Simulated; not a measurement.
# Al(111) / 6.0 Å vacuum / Au(111): current against voltage, part 2 of 2

Do two unlike metals across vacuum rectify? Test case: Al(111) / 6.0 Å vacuum / Au(111).

unnamed code; plane-wave DFT, PBEsol, PAW files; density and current solved under bias between two reservoirs (Landauer), atoms on ideal sites; PAW set soft_1.

So far: Starting point; Under bias.

### Step 2. Under bias (continued)

Electrostatic potential energy in the ca plane at fractional y = 0.667, with atoms of Al and Au within 0.2 Å of it. With pseudopotentials it is smooth inside the atoms' cores, unlike the true potential.

Values in eV, 5 rows by 16 columns, each cell a mean:
```
 -3   7  -2   4  10   9  13  14  15  14   0  -7  11   9  11  -5
  2   9   3   7   5   3  12  14  15  14   5   0   9  -5   8   1
  9  12  10  10   0   0   9  14  15  15  12  10  -2 -31  -4  10
 10  12  11  10   1   3   9  14  15  15  13  11  -4 -31  -7  11
  5  10   6   8   2  -2  11  14  15  14   8   5   6 -18   5   5
```
Columns run along c (16.0 Å, from fractional 0.38 to 0.61 of the cell; values clipped at the 3rd and 97th percentile), rows up along a (2.9 Å). Atoms in or near the plane, at fractional coordinates: Al at (0.45, 0.33), Au at (0.58, 0.33).

ELF in the ca plane at fractional y = 0.667, with atoms of Al and Au within 0.2 Å of it. It is the smooth field of the valence electrons, not physical close to the nuclei.

Ten even steps from '0' (0.00) to '9' (0.75), each cell a mean:
```
67787876676568998631000001233455422233222345
67788876676568998631000001234555422223222345
87766777777677899742000001223444322345432234
87654567887752369852000000122333223567642223
77533357788832427863100000122222224689753222
76532357788822527863100000122222224689753222
87644567887742259852000000122332223577643223
88766677877777899742000001223444322455432234
```
Columns run along c (16.0 Å, from fractional 0.38 to 0.61 of the cell), rows up along a (2.9 Å). Atoms in or near the plane, at fractional coordinates: Al at (0.45, 0.33), Au at (0.58, 0.33).

The biased cycles converged, and the potential of a lead differs from one period to the next by at most 51 meV, more than the few hundredths of an eV wanted.

By hand: at 1 V the transmission averages 0.00497 per spin between −V/2 and V/2, so I ≈ G0 T V = 7.748×10⁻⁵ S × 0.00497 × 1 V = 3.8e-7 A, against 3.9e-7 A from the program's sum.

### Step 3. Slope of the curve

This step: plane-wave DFT, PBEsol, PAW files; density and current solved under bias between two reservoirs (Landauer), differences of the sweep; PAW set soft_1.

Table of dI/dV by differences by bias:

```
bias (V)  dI/dV by differences (G0 a cell)
  -0.750                           0.00672
  -0.250                           0.00593
   0.250                           0.00518
   0.750                           0.00483
```

Rectification, by row:

```
|V| (V)  I(+V) / |I(-V)|
    0.5           0.8733
      1           0.7913
```

### Step 4. The same junction, with changed settings

A repeat with a deliberate mistake in the input, to see how the program answers it.

This step: plane-wave DFT, PBEsol, PAW files; density and current solved under bias between two reservoirs (Landauer), atoms on ideal sites; changed: kpoints.mp_grid.grid = [8, 8, 4].

input.yaml

```yaml
crystal:
  lattice:
    - [2.862347037, 0.0, 0.0]
    - [-1.4311735185, 2.4788652485, 0.0]
    - [0.0, 0.0, 67.2703293016]
  atoms:
    - { symbol: Al, position: [0.0, 0.0, 0.1040577632] }
    - { symbol: Al, position: [0.3333333333, 0.6666666667, 0.1387996263] }
    - { symbol: Al, position: [0.6666666667, 0.3333333333, 0.1735414894] }
    - { symbol: Al, position: [0.0, 0.0, 0.2082833525] }
    - { symbol: Al, position: [0.3333333333, 0.6666666667, 0.2430252155] }
    - { symbol: Al, position: [0.6666666667, 0.3333333333, 0.2777670786] }
    - { symbol: Al, position: [0.0, 0.0, 0.3125089417] }
    - { symbol: Al, position: [0.3333333333, 0.6666666667, 0.3472508047] }
    - { symbol: Al, position: [0.6666666667, 0.3333333333, 0.3819926678] }
    - { symbol: Al, position: [0.0, 0.0, 0.4167345309] }
    - { symbol: Al, position: [0.3333333333, 0.6666666667, 0.4514763939] }
    - { symbol: Au, position: [0.0, 0.0, 0.5406687624] }
    - { symbol: Au, position: [0.3333333333, 0.6666666667, 0.5761961099] }
    - { symbol: Au, position: [0.6666666667, 0.3333333333, 0.6117234573] }
    - { symbol: Au, position: [0.0, 0.0, 0.6472508047] }
    - { symbol: Au, position: [0.3333333333, 0.6666666667, 0.6827781522] }
    - { symbol: Au, position: [0.6666666667, 0.3333333333, 0.7183054996] }
    - { symbol: Au, position: [0.0, 0.0, 0.753832847] }
    - { symbol: Au, position: [0.3333333333, 0.6666666667, 0.7893601945] }
    - { symbol: Au, position: [0.6666666667, 0.3333333333, 0.8248875419] }
    - { symbol: Au, position: [0.0, 0.0, 0.8604148893] }
    - { symbol: Au, position: [0.3333333333, 0.6666666667, 0.8959422368] }
kpoints:
  mp_grid: { grid: [8, 8, 4] }
hamiltonian:
  xc: pbesol
  pseudopotentials: { kind: paw, paw: { folder: soft_1 }, xc_functional: pbe }
scf:
  occupations: { method: fermi_dirac, width: 0.1 }
  max_iter: 80
output:
  current_voltage:
    leads: [[4, 5], [15, 16]]
    bias: [0.5, -0.5, 1.0, -1.0]
    kmesh: [18, 18]
    de: 0.036
    electrode_ends: [10, 11]
  write_potential: true
  write_density: true
  volumetric_format: npy
```

Command:

```bash
$ dft run input.yaml --threads 4 --pin off --max-ram 15360MiB --backend cpu --events-out ev --progress --plain --runs-dir out
```

Numbers of over 12 decimals in the logs are rounded to 6 here.

The program printed:

```text
Error: inconsistent input (output.current_voltage, kpoints.mp_grid): the cell ends in vacuum along the current: give the mesh one point along the third vector, the same at each shift
```

It took 0.13 s on 4 threads of Arm Neoverse V1, shared host; peak memory 0.07 GiB.

The input was rejected at the start.

The program's message: “Error: inconsistent input (output.current_voltage, kpoints.mp_grid): the cell ends in vacuum along the current: give the mesh one point along the third vector, the same at each shift”

The change that led to it: kpoints.mp_grid.grid = [8, 8, 4].

### Step 5. Results

| Quantity | Value |
| --- | --- |
| conductance at 0 V | 6.4e12 S/m² |
| current density at -1 V | -6.90e12 A/m² |
| current density at -0.5 V | -3.24e12 A/m² |
| current density at 0.5 V | 2.83e12 A/m² |
| current density at 1 V | 5.46e12 A/m² |
| voltage drop at 1 V | 0.990 V |

**Reading.** The junction passes 5.5e12 A/m² at 1 V and has a conductance of 6.4e12 S/m² at 0 V. With 0.0059 G0 per surface cell the junction is in the tunnelling regime. 99.0 % of the bias falls between the cuts in the two leads at 1 V, the rest at the reservoirs. From 0.5 to 1 V in size, I/V changes by a factor of 0.97 on the positive branch (near linear) and 1.1 on the negative one (near linear). At ±1 V the current is 1.3 times larger when the upper lead has the higher Fermi level, and the half mesh gives the same sense (1.5). The leads' potential fails to repeat by up to 51 meV, more than the few hundredths of an eV wanted. On every other k-point the current differs by up to 10 % (at 1 V), so the mesh isn't converged. Spin-orbit coupling is left out, which matters for Au. Au(111) is compressed by 0.74 % in plane to fit Al(111), at its own atomic volume.

[Logs are printed without paths, hosts, clocks, repeated set-up lines and the standing remarks that a program may print on its own settings, such as how far it seeks lower states.]

[Hosts, paths, dates, database ids (printed as entryN), source tags and the programs' standing remarks are cut or masked in the printed files.]
